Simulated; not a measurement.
## Is Ag-Al-Ag stack of (100) layers a stable metal?

The plan: relax Ag-Al-Ag stack of (100) layers, check its phonons, and, if the lattice is stable, compute its Eliashberg function and ρ(T).

Method: DFT PBEsol, scalar-relativistic, plane waves, PAW; PAW set soft_1.

## 1. Starting point

The cell holds 3 atoms: 2 Ag and 1 Al. Its edges and angles: a = 2.864 Å, b = 2.864 Å, c = 15.050 Å, α = 90.0°, β = 90.0°, γ = 90.0°. Vacuum lies along c.

## 2. Rough relaxation

Large forces or a large pressure at the start call for a first relaxation with loose thresholds.

input.yaml

```yaml
crystal:
  lattice:
    - [2.86378, 0.0, 0.0]
    - [0.0, 2.86378, 0.0]
    - [0.0, 0.0, 15.05]
  atoms:
    - { symbol: Ag, position: [0.0, 0.0, 0.3654485] }
    - { symbol: Al, position: [0.5, 0.5, 0.5] }
    - { symbol: Ag, position: [0.0, 0.0, 0.6345515] }
  periodic: [true, true, false]
kpoints:
  mp_grid: { grid: [8, 8, 1] }
hamiltonian:
  xc: pbesol
  pseudopotentials: { kind: paw, paw: { folder: soft_1 }, xc_functional: pbe }
scf:
  occupations: { method: gaussian, width: 0.1 }
output:
  forces: true
  stress: true
  eigenvalues: true
relax:
  adjacent_minimum: "off"
  f_tol: 0.05
  max_steps: 80
  cell: { stress_2d_tol: 0.02 }
```

Command:

```bash
> dft run input.yaml --threads 4 --pin off --max-ram 12288MiB --backend cpu --events-out ev --progress --plain --runs-dir out
```

Numbers of over 12 decimals in the logs are rounded to 6 here.

Output:

```text
Warning: crystal.periodic: the lattice vector that does not repeat stood 0.000° off the slab's normal, 15.050 Å along it as the deck builds it. The run solves the slab on a vector along the normal, 31.900 Å long, with every atom where it was (on the deck's vector they left 11.00 Å outside them, and the widest stretch free of ions among them is 2.03 Å). A fractional position that the run reports is one of the run's ce [...]
The last accepted step is kept in <dir> (removed where the run ends without a failure and the disk answers)
crystal.periodic: the lattice vector that does not repeat stood 0.000° off the slab's normal, 15.050 Å along it as the deck builds it. The run solves the slab on a vector along the normal, 31.900 Å long, with every atom where it was (on the deck's vector they left 11.00 Å outside them, and the widest stretch free of ions among them is 2.03 Å). A fractional position that the run reports is one of the run's cell, which [...]
Engine: dft, aarch64-unknown-linux-gnu
Pseudopotentials: kind: paw
Pseudopotential: Ag, paw, valence charge 19, recommended cutoff 420 eV (normal), soft_1/Ag.paw
Pseudopotential: Al, paw, valence charge 3, recommended cutoff 420 eV (normal), soft_1/Al.paw
Functional definition: PBEsol
  exchange = pbesol_x
  correlation = pbesol_c
Crystal: 3 atoms, lattice volume = 261.619 Å³
Basis set: ecut = 420 eV, 5135 PW (Γ), exchange–correlation on 40×40×432 points (8 copies of the dense FFT grid, shifted against one another)
Bands: 25, of which v1, the nominal top of the filled ones, is band 21 counted from 1 (20 counted from 0)
Symmetry: 16 space group operations
Space group: P4/mmm (ITA 123), of the structure as read, at distance tolerance 6.4e-5 Å
k-points: 15 of 64
Non-local potential: Ag, projectors of the file, l = 0: 3, l = 1: 2, l = 2: 2, l = 3: 1
Non-local potential: Al, projectors of the file, l = 0: 2, l = 1: 2, l = 2: 1
PAW form: soft (Blöchl's): semilocal exchange-correlation on the pseudo side does not see the compensation charge
PAW frozen core: Ag, regenerated for the run's functional, and the local potential with it (the file was generated under x = pbe(κ = 0.804, μ = 0.219515), c = pbe(β = 0.066725))
PAW frozen core: Al, regenerated for the run's functional, and the local potential with it (the file was generated under x = pbe(κ = 0.804, μ = 0.219515), c = pbe(β = 0.066725))
PAW one-centre angular grid: Ag, 590 points (default); XC on 64 Gauss nodes
PAW one-centre angular grid: Al, 110 points (default); XC on 64 Gauss nodes
Initial density: superposition of atomic densities (neutral atoms: chi_scale 0, normalization atom)
Initial wavefunctions: pseudopotential atomic-orbital guess
Functional: x = pbesol(κ = 0.804, μ = 0.123457), c = pbesol(β = 0.046)
SCF iter   1: F=—  HF=-15569.394561 eV  |F-HF|=—  |Δ(HF+E_count)|=         —  Δρ=3.49e-2  dr2=6.26e0  ethr=3.10e-3  ⟨swp⟩=14.0  Hψ=2843  notcnv=0
preconditioner: auto → LDOS  [insulator: Δε(μ)=0.303 eV  Ē_g=7.110 eV  σ=0.100 eV  W_gap=0.60  n_scr=20 (ndim 8)  ℏωp=11.5 eV  f_vac=0.744  D(μ)=2.43/eV (n_scr^D=12)  ε∞_Penn≈3.6  β→1.0]
SCF iter   2: F=—  HF=-15568.550424 eV  |F-HF|=—  |Δ(HF+E_count)|=   8.44e-1  Δρ=2.23e-2  dr2=1.06e0  ethr=3.10e-3  ⟨swp⟩=3.3  Hψ=1056  notcnv=0  defer=4
SCF iter   3: F=—  HF=-15568.278319 eV  |F-HF|=—  |Δ(HF+E_count)|=   2.72e-1  Δρ=8.62e-3  dr2=3.94e-1  ethr=2.59e-3  ⟨swp⟩=3.0  Hψ=974  notcnv=0  defer=6
SCF iter   4: F=—  HF=-15568.215970 eV  |F-HF|=—  |Δ(HF+E_count)|=   6.23e-2  Δρ=2.10e-3  dr2=6.53e-2  ethr=9.62e-4  ⟨swp⟩=3.1  Hψ=698  notcnv=0  defer=6
SCF iter   5: F=—  HF=-15568.208467 eV  |F-HF|=—  |Δ(HF+E_count)|=   7.50e-3  Δρ=1.51e-3  dr2=7.56e-3  ethr=1.59e-4  ⟨swp⟩=3.1  Hψ=871  notcnv=0  defer=6
SCF iter   6: F=—  HF=-15568.206355 eV  |F-HF|=—  |Δ(HF+E_count)|=   2.11e-3  Δρ=2.13e-4  dr2=4.91e-4  ethr=1.84e-5  ⟨swp⟩=3.2  Hψ=747  notcnv=0  defer=6
SCF iter   7: F=—  HF=-15568.206348 eV  |F-HF|=—  |Δ(HF+E_count)|=   6.87e-6  Δρ=5.36e-5  dr2=1.60e-5  ethr=1.20e-6  ⟨swp⟩=2.9  Hψ=733  notcnv=0  defer=6
SCF iter   8: F=—  HF=-15568.206376 eV  |F-HF|=—  |Δ(HF+E_count)|=   2.81e-5  Δρ=7.50e-6  dr2=1.96e-7  ethr=3.91e-8  ⟨swp⟩=3.1  Hψ=786  notcnv=0  defer=6
iter 9 did not close the SCF: its close was put off until two iterations running show no level that it waits for move by more than its bar (scf_convergence_deferred on its scf_iter line)
SCF iter   9: F=-15568.206377 eV  HF=-15568.206377 eV  |F-HF|=1.10e-8  |Δ(HF+E_count)|=   1.80e-7  Δρ=1.64e-6  dr2=1.59e-8  ethr=2.44e-10  ⟨swp⟩=14.7  Hψ=2384  notcnv=0
iter 10 did not close the SCF: its close was put off until two iterations running show no level that it waits for move by more than its bar (scf_convergence_deferred on its scf_iter line)
SCF iter  10: F=-15568.206377 eV  HF=-15568.206377 eV  |F-HF|=1.05e-9  |Δ(HF+E_count)|=   1.61e-8  Δρ=2.96e-7  dr2=7.24e-10  ethr=3.88e-11  ⟨swp⟩=4.1  Hψ=1449  notcnv=0
SCF iter  11: F=-15568.206377 eV  HF=-15568.206377 eV  |F-HF|=4.73e-11  |Δ(HF+E_count)|=   1.33e-9  Δρ=5.96e-8  dr2=3.92e-11  ethr=1.77e-12  ⟨swp⟩=3.0  Hψ=1304  notcnv=0
SCF 1 converged in 11 iterations: F = -15568.206377 eV  dr2 = 3.92e-11
  greatest PAW one-centre occupation: 1.001 electrons in one spin orbital (limit 2), on the Ag atom at site 2 (counted from 0), in its partial waves of l = 0
relax step   1: F+E_penalty+E_count = -15568.20637670 eV  Δ(F+E_penalty+E_count) = +0.000e0 eV  max|allowed force component| = 5.762e-1 eV/Å  Δτ_max = 0.0000 Å  P = -4.664 N/m  Ω = 261.619 Å³  fix = [c, alpha, beta]  reactions: c +0.000 N/m  (11 SCF iters, dr2 threshold 1.00e-7 eV, accepted)
Crystal: 3 atoms, lattice volume = 251.884 Å³
Basis set: ecut = 420 eV, 4991 PW (Γ), exchange–correlation on 40×40×432 points (8 copies of the dense FFT grid, shifted against one another)
Initial density: handed on by an earlier stage of this run
Initial wavefunctions: those handed on with the density
iter 1 solved again at ethr=8.72e-4 eV; its pass at ethr=3.10e-3 eV (dr2=3.58e-1 eV) is discarded
SCF iter   1: F=—  HF=-15568.450754 eV  |F-HF|=—  |Δ(HF+E_count)|=         —  Δρ=1.02e-2  dr2=3.64e-1  ethr=8.72e-4  ⟨swp⟩=1.8  Hψ=2799  notcnv=0
preconditioner: auto → LDOS  [insulator: Δε(μ)=0.303 eV  Ē_g=8.250 eV  σ=0.100 eV  W_gap=0.64  n_scr=20 (ndim 8)  ℏωp=11.7 eV  f_vac=0.757  D(μ)=1.42/eV (n_scr^D=10)  ε∞_Penn≈3.0  β→1.0]
SCF iter   2: F=—  HF=-15568.507040 eV  |F-HF|=—  |Δ(HF+E_count)|=   5.63e-2  Δρ=1.52e-2  dr2=5.44e-1  ethr=8.72e-4  ⟨swp⟩=3.9  Hψ=1049  notcnv=0
[...]
preconditioner: auto → LDOS  [metal: Δε(μ)=0.063 eV  Ē_g=8.420 eV  σ=0.100 eV  W_gap=0.33  n_scr=20 (ndim 8)  ℏωp=11.6 eV  f_vac=0.755  D(μ)=1.43/eV (n_scr^D=10)  β→1.0]
SCF iter   2: F=—  HF=-15568.359153 eV  |F-HF|=—  |Δ(HF+E_count)|=   7.50e-4  Δρ=2.24e-3  dr2=1.26e-2  ethr=2.39e-5  ⟨swp⟩=2.6  Hψ=827  notcnv=0
SCF iter   3: F=—  HF=-15568.355941 eV  |F-HF|=—  |Δ(HF+E_count)|=   3.21e-3  Δρ=4.45e-4  dr2=7.44e-4  ethr=2.39e-5  ⟨swp⟩=3.2  Hψ=754  notcnv=0
SCF iter   4: F=—  HF=-15568.355913 eV  |F-HF|=—  |Δ(HF+E_count)|=   2.88e-5  Δρ=1.29e-4  dr2=2.34e-5  ethr=1.81e-6  ⟨swp⟩=2.8  Hψ=808  notcnv=0
SCF iter   5: F=—  HF=-15568.355932 eV  |F-HF|=—  |Δ(HF+E_count)|=   1.93e-5  Δρ=5.04e-5  dr2=9.11e-6  ethr=5.71e-8  ⟨swp⟩=3.5  Hψ=932  notcnv=0
SCF iter   6: F=—  HF=-15568.355931 eV  |F-HF|=—  |Δ(HF+E_count)|=   1.16e-6  Δρ=2.38e-5  dr2=9.69e-7  ethr=2.22e-8  ⟨swp⟩=2.8  Hψ=626  notcnv=0
SCF iter   7: F=-15568.355930 eV  HF=-15568.355930 eV  |F-HF|=2.03e-8  |Δ(HF+E_count)|=   3.17e-7  Δρ=4.85e-6  dr2=7.58e-8  ethr=7.32e-10  ⟨swp⟩=11.1  Hψ=2137  notcnv=0
SCF 3 converged in 7 iterations: F = -15568.355930 eV  dr2 = 7.58e-8
relax step   3: F+E_penalty+E_count = -15568.35593039 eV  Δ(F+E_penalty+E_count) = -3.714e-3 eV  max|allowed force component| = 3.752e-2 eV/Å  Δτ_max = 0.0253 Å  P = -0.136 N/m  Ω = 254.220 Å³  energy of the carried Pulay correction = +5.099e-4 eV  fix = [c, alpha, beta]  reactions: c +0.000 N/m  (7 SCF iters, dr2 threshold 3.00e-7 eV, accepted)
[...]
relax step   4: F+E_penalty+E_count = -15568.35632980 eV  Δ(F+E_penalty+E_count) = -3.994e-4 eV  max|allowed force component| = 9.015e-3 eV/Å  Δτ_max = 0.0083 Å  P = +0.076 N/m  Ω = 254.135 Å³  energy of the carried Pulay correction = +5.158e-4 eV  fix = [c, alpha, beta]  reactions: c +0.000 N/m  (8 SCF iters, dr2 threshold 2.34e-8 eV, accepted)
[...]
relax step   5: F+E_penalty+E_count = -15568.35641310 eV  Δ(F+E_penalty+E_count) = -8.330e-5 eV  max|allowed force component| = 4.158e-4 eV/Å  Δτ_max = 0.0055 Å  P = +0.071 N/m  Ω = 254.559 Å³  energy of the carried Pulay correction = +4.861e-4 eV  fix = [c, alpha, beta]  reactions: c +0.000 N/m  (8 SCF iters, dr2 threshold 7.25e-9 eV, accepted)
[...]
relax step   6: F+E_penalty+E_count = -15568.35641819 eV  Δ(F+E_penalty+E_count) = -5.088e-6 eV  max|allowed force component| = 1.990e-4 eV/Å  Δτ_max = 0.0029 Å  P = +0.008 N/m  Ω = 254.984 Å³  energy of the carried Pulay correction = +4.565e-4 eV  fix = [c, alpha, beta]  reactions: c +0.000 N/m  (8 SCF iters, dr2 threshold 6.39e-9 eV, accepted)
Initial wavefunctions: pseudopotential atomic-orbital guess (no wavefunctions were taken with the density)
iter 1 solved again at ethr=7.68e-7 eV; its pass at ethr=3.10e-3 eV (dr2=3.15e-4 eV) is discarded
SCF iter   1: F=—  HF=-15568.355876 eV  |F-HF|=—  |Δ(HF+E_count)|=         —  Δρ=2.25e-5  dr2=2.44e-7  ethr=7.68e-7  ⟨swp⟩=5.1  Hψ=4318  notcnv=0
eigensolver tolerance schedule: the retry pair's looser diagonalisation over-reported the residual by 1287.52 of it (diagonalisation noise at 0.47 of the residual, at the tolerance the schedule requests for it); recorded, not acted on — ethr = c·dr2/N_el stays at c = 1.0e-1
preconditioner: auto → LDOS  [insulator: Δε(μ)=0.301 eV  Ē_g=8.420 eV  σ=0.100 eV  W_gap=0.70  n_scr=20 (ndim 8)  ℏωp=11.6 eV  f_vac=0.756  D(μ)=1.54/eV (n_scr^D=10)  ε∞_Penn≈2.9  β→1.0]
SCF iter   2: F=—  HF=-15568.355916 eV  |F-HF|=—  |Δ(HF+E_count)|=   3.93e-5  Δρ=1.57e-5  dr2=5.09e-7  ethr=5.96e-10  ⟨swp⟩=4.8  Hψ=1264  notcnv=0
SCF iter   3: F=—  HF=-15568.355916 eV  |F-HF|=—  |Δ(HF+E_count)|=   1.30e-7  Δρ=6.28e-6  dr2=9.00e-8  ethr=5.96e-10  ⟨swp⟩=2.4  Hψ=711  notcnv=0
SCF iter   4: F=—  HF=-15568.355916 eV  |F-HF|=—  |Δ(HF+E_count)|=   3.63e-9  Δρ=1.04e-6  dr2=2.15e-9  ethr=2.19e-10  ⟨swp⟩=3.2  Hψ=794  notcnv=0
SCF iter   5: F=—  HF=-15568.355916 eV  |F-HF|=—  |Δ(HF+E_count)|=   4.09e-9  Δρ=1.67e-7  dr2=1.82e-10  ethr=5.25e-12  ⟨swp⟩=3.1  Hψ=845  notcnv=0
SCF iter   6: F=—  HF=-15568.355916 eV  |F-HF|=—  |Δ(HF+E_count)|=   1.19e-9  Δρ=5.78e-8  dr2=2.38e-11  ethr=1.00e-12  ⟨swp⟩=2.1  Hψ=543  notcnv=0
SCF iter   7: F=—  HF=-15568.355916 eV  |F-HF|=—  |Δ(HF+E_count)|=  2.96e-10  Δρ=2.77e-8  dr2=3.85e-12  ethr=1.00e-12  ⟨swp⟩=12.6  Hψ=2845  notcnv=0
SCF iter   8: F=-15568.355916 eV  HF=-15568.355916 eV  |F-HF|=5.64e-11  |Δ(HF+E_count)|=  1.46e-11  Δρ=8.82e-9  dr2=3.73e-13  ethr=1.00e-12  ⟨swp⟩=7.1  Hψ=1762  notcnv=0
SCF 7 converged in 8 iterations: F = -15568.355916 eV  dr2 = 3.73e-13
relax step   7: F+E_penalty+E_count = -15568.35591568 eV  Δ(F+E_penalty+E_count) = +5.025e-4 eV  max|allowed force component| = 1.095e-4 eV/Å  Δτ_max = 0.0000 Å  P = +0.013 N/m  Ω = 254.984 Å³  fix = [c, alpha, beta]  reactions: c +0.000 N/m  stress off target by 1.30e-2 N/m on what of the cell is left free  SCF on the basis re-selected at this cell (its energy is not comparable with the rows above)  (8 SCF iters)
basis re-selected at this cell: Δ(F+E_penalty+E_count) = +5.025e-4 eV, ΔP = +0.005 N/m vs the last step (what re-selecting the basis moved, of the pressure what is left beyond the Pulay correction that the steps carried, after the strain that the cell walked since its last selection, with what the two solves' SCF thresholds leave and, on support functions, any second-order correction that the steps lacked; it is no m [...]
SCF converged after 8 iterations
Free energy (F): -15568.355916 eV
Harris-Foulkes:  -15568.355916 eV  (|F-HF|=5.64e-11)
Internal energy: -15568.348228 eV  (E = F + TS)
E sigma→0 (E₀):  -15568.352072 eV
Entropy (-TS):   -0.007688 eV (-2.563 meV/atom)
Fermi energy:    -4.597853 eV
--- Per-component energies (eV) ---
  E_band       = -1350.436031
  E_kinetic    = 957.491497
  E_local      = -117438.283107  (includes V_loc(G=0)·N_el)
  E_nonlocal   = 78.488210
  E_hartree    = 58242.237574
  E_xc         = -353.068307
  E_vxc        = -430.478035  (∫ρ·V_xc dr)
  E_paw        = -8231.642648  (= ΣΔE_a)
  E_vpaw       = -1002.130570  (= ΣTr[D̂ρ^β])
  E_aug_tail   = 0.000703  (compensation charges beyond the density's cutoff)
  E_ewald      = 51175.763231
  E_core_change = 0.664619  (= ΣΔE_core)
  E_smearing   = -0.007688  (= −TS)
  E_closure    = -0.000000  (closes the sum)
  Σ components = -15568.355916   (vs F -15568.355916, Δ=0.00e0)
--- Forces (eV/Å), atoms counted from 1 ---
  atom   1  Ag     0.00000000     0.00000000     0.00010949
  atom   2  Al    -0.00000000    -0.00000000     0.00000000
  atom   3  Ag     0.00000000     0.00000000    -0.00010949
  max |Σ_I F_I| component: 1.24e-24 eV/Å
--- 2D stress c σ (N/m, compression-positive) ---
        0.013005      -0.000000       0.000000
       -0.000000       0.013005       0.000000
        0.000000       0.000000       0.000000
  P = ½ c Tr σ = 0.0130 N/m
--- Band table (eV; the first three rows and the last of 15) ---
  k-point 0: bands = [... 17 lower, -8.9367, -8.4328, -8.4250, -6.2419, -4.0807, -0.3519 (-0.3598°), -0.0633, 0.6753]
  k-point 1: bands = [... 17 lower, -8.8275, -8.5670, -8.5582, -5.8844, -3.6110, -0.0809 (-0.0879°), 0.2378, 0.3384]
  k-point 2: bands = [... 17 lower, -8.8627, -8.8326, -8.4783, -5.0214, -2.5171, -2.4207, 0.7186, 1.1339]
  k-point 14: bands = [... 17 lower, -7.7297, -4.6350, -4.6350, -2.6070, -2.5079, -1.2249, -1.2249, 1.3535]
  ° read free of the cell's end (the report's vacuum.weakly_bound_levels)
--- Relaxed structure (6 steps of the walk, 6 accepted, 1 SCFs on fresh bases) ---
  F+E_penalty+E_count = -15568.35591568 eV   max|allowed force component| = 1.095e-4 eV/Å   (the final SCF, on the basis selected at the relaxed cell)
  cell:  # Å, volume = 254.9842 Å³
    - [2.827231, 0, 0.0]
    - [0, 2.827231, 0.0]
    - [0.0, 0.0, 31.900000]
  atoms:
    - { symbol: Ag, position: [0, 0, 0.178240] }
    - { symbol: Al, position: [0.5, 0.5, 0.235893] }
    - { symbol: Ag, position: [0, 0, 0.293547] }
```

Run time: 15 s. Hardware: 4 threads of Arm Neoverse V1, shared host; peak memory 0.52 GiB.

Relaxation path:

```
step  energy less that of the first step (eV)  largest force component (eV/Å)  volume (Å³)
   1                                   0.0000                          0.5762       261.62
   2                                  -0.1458                          0.1003       251.88
   3                                  -0.1496                          0.0375       254.22
   4                                  -0.1500                          0.0090       254.13
   5                                  -0.1500                          0.0004       254.56
   6                                  -0.1500                          0.0002       254.98
  7*                                  -0.1495                          0.0001       254.98
```

Relaxation steps marked * repeat the geometry before them on a plane-wave basis chosen anew for their cell, so energy and pressure can jump there.

Forces are held to the 16 operations that the run works with; a distortion that breaks them can't arise in this run.

```
cell as run  before  after  change
      a (Å)   2.864  2.827  -1.3 %
      b (Å)   2.864  2.827  -1.3 %
```

The atoms that moved most (Å, along periodic axes as changes of fractional coordinates times the final cell, across vacuum about the mean position):

```
atom     dx     dy      dz  length
 Ag1  0.000  0.000   0.186   0.186
 Ag3  0.000  0.000  -0.186   0.186
```

The relaxed structure:

```xyz
3
Lattice="2.8272 0.0000 0.0000 0.0000 2.8272 0.0000 0.0000 0.0000 31.9000" Properties=species:S:1:pos:R:3
Ag    0.0000    0.0000    5.6859
Al    1.4136    1.4136    7.5250
Ag    0.0000    0.0000    9.3641
```

Numbers from this step:

```yaml
metallic_on_mesh: yes
gap_on_the_k_mesh: 0 eV
```

The relaxation ends with a largest force component of 1.1e-4 eV/Å.

## 3. Relaxing cell and atoms

Lattice constant and positions set the bands and the force constants, so the cell is relaxed first.

input.yaml, the sections that differ from step 2:

```yaml
crystal:
  lattice:
    - [2.8272310405, 0.0, 0.0]
    - [0.0, 2.8272310405, 0.0]
    - [0.0, 0.0, 31.9000003]
  atoms:
    - { symbol: Ag, position: [0.0, 0.0, 0.1782400633] }
    - { symbol: Al, position: [0.5, 0.5, 0.2358934147] }
    - { symbol: Ag, position: [0.0, 0.0, 0.2935467662] }
  periodic: [true, true, false]
kpoints:
  mp_grid: { grid: [10, 10, 1] }
relax:
  adjacent_minimum: "off"
  f_tol: 0.005
  max_steps: 80
  cell: { stress_2d_tol: 0.02 }
# hamiltonian, scf, output: as in step 2
```

Output:

```text
[the first part of the log is left out]
  E_vpaw       = -1002.142700  (= ΣTr[D̂ρ^β])
  E_aug_tail   = 0.000703  (compensation charges beyond the density's cutoff)
  E_ewald      = 50542.974528
  E_core_change = 0.664619  (= ΣΔE_core)
  E_smearing   = -0.006909  (= −TS)
  E_closure    = -0.000000  (closes the sum)
  Σ components = -15568.361199   (vs F -15568.361199, Δ=0.00e0)
--- Forces (eV/Å), atoms counted from 1 ---
  atom   1  Ag     0.00000000     0.00000000     0.00002433
  atom   2  Al     0.00000000    -0.00000000     0.00000000
[...]
0.000000       0.000000       0.000000
  P = ½ c Tr σ = -0.0040 N/m
--- Band table (eV; the first three rows and the last of 21) ---
[...]
° read free of the cell's end (the report's vacuum.weakly_bound_levels)
--- Relaxed structure (5 steps of the walk, 5 accepted, 1 SCFs on fresh bases) ---
[...]
cell:  # Å, volume = 259.9609 Å³
    - [2.854688, 0, 0.0]
    - [0, 2.854688, 0.0]
    - [0.0, 0.0, 31.9000003]
  atoms:
    - { symbol: Ag, position: [0, 0, 0.179660] }
    - { symbol: Al, position: [0.500000, 0.500000, 0.235893] }
    - { symbol: Ag, position: [0, 0, 0.292127] }
```

The job ended after 18 s (4 threads; peak memory 0.56 GiB).

Step by step:

```
step  energy less that of the first step (eV)  largest force component (eV/Å)  volume (Å³)
   1                                   0.0000                          0.0468       254.98
   2                                  -0.0025                          0.0304       257.05
   3                                  -0.0037                          0.0083       259.48
   4                                  -0.0037                          0.0055       260.11
   5                                  -0.0037                          0.0000       259.96
   6                                  -0.0040                          0.0000       259.96
```

The log counts 1 steps on a newly chosen plane-wave basis, not all of them marked here; energy and pressure can jump at such steps.

```
cell as run  before  after  change
      a (Å)   2.827  2.855  +1.0 %
      b (Å)   2.827  2.855  +1.0 %
```

The atoms that moved most (Å, along periodic axes as changes of fractional coordinates times the final cell, across vacuum about the mean position):

```
atom     dx     dy      dz  length
 Ag1  0.000  0.000   0.045   0.045
 Ag3  0.000  0.000  -0.045   0.045
```

The relaxed structure:

```xyz
3
Lattice="2.8547 0.0000 0.0000 0.0000 2.8547 0.0000 0.0000 0.0000 31.9000" Properties=species:S:1:pos:R:3
Ag    0.0000    0.0000    5.7311
Al    1.4273    1.4273    7.5250
Ag    0.0000    0.0000    9.3189
```

The relaxation ends with a largest force component of 2.4e-5 eV/Å.

(Part 1 of 3 ends here.)

[Logs are printed without paths, hosts, clocks, repeated set-up lines and the standing remarks that a program may print on its own settings, such as how far it seeks lower states.]

[Hosts, paths, dates, database ids (printed as entryN), source tags and the programs' standing remarks are cut or masked in the printed files.]
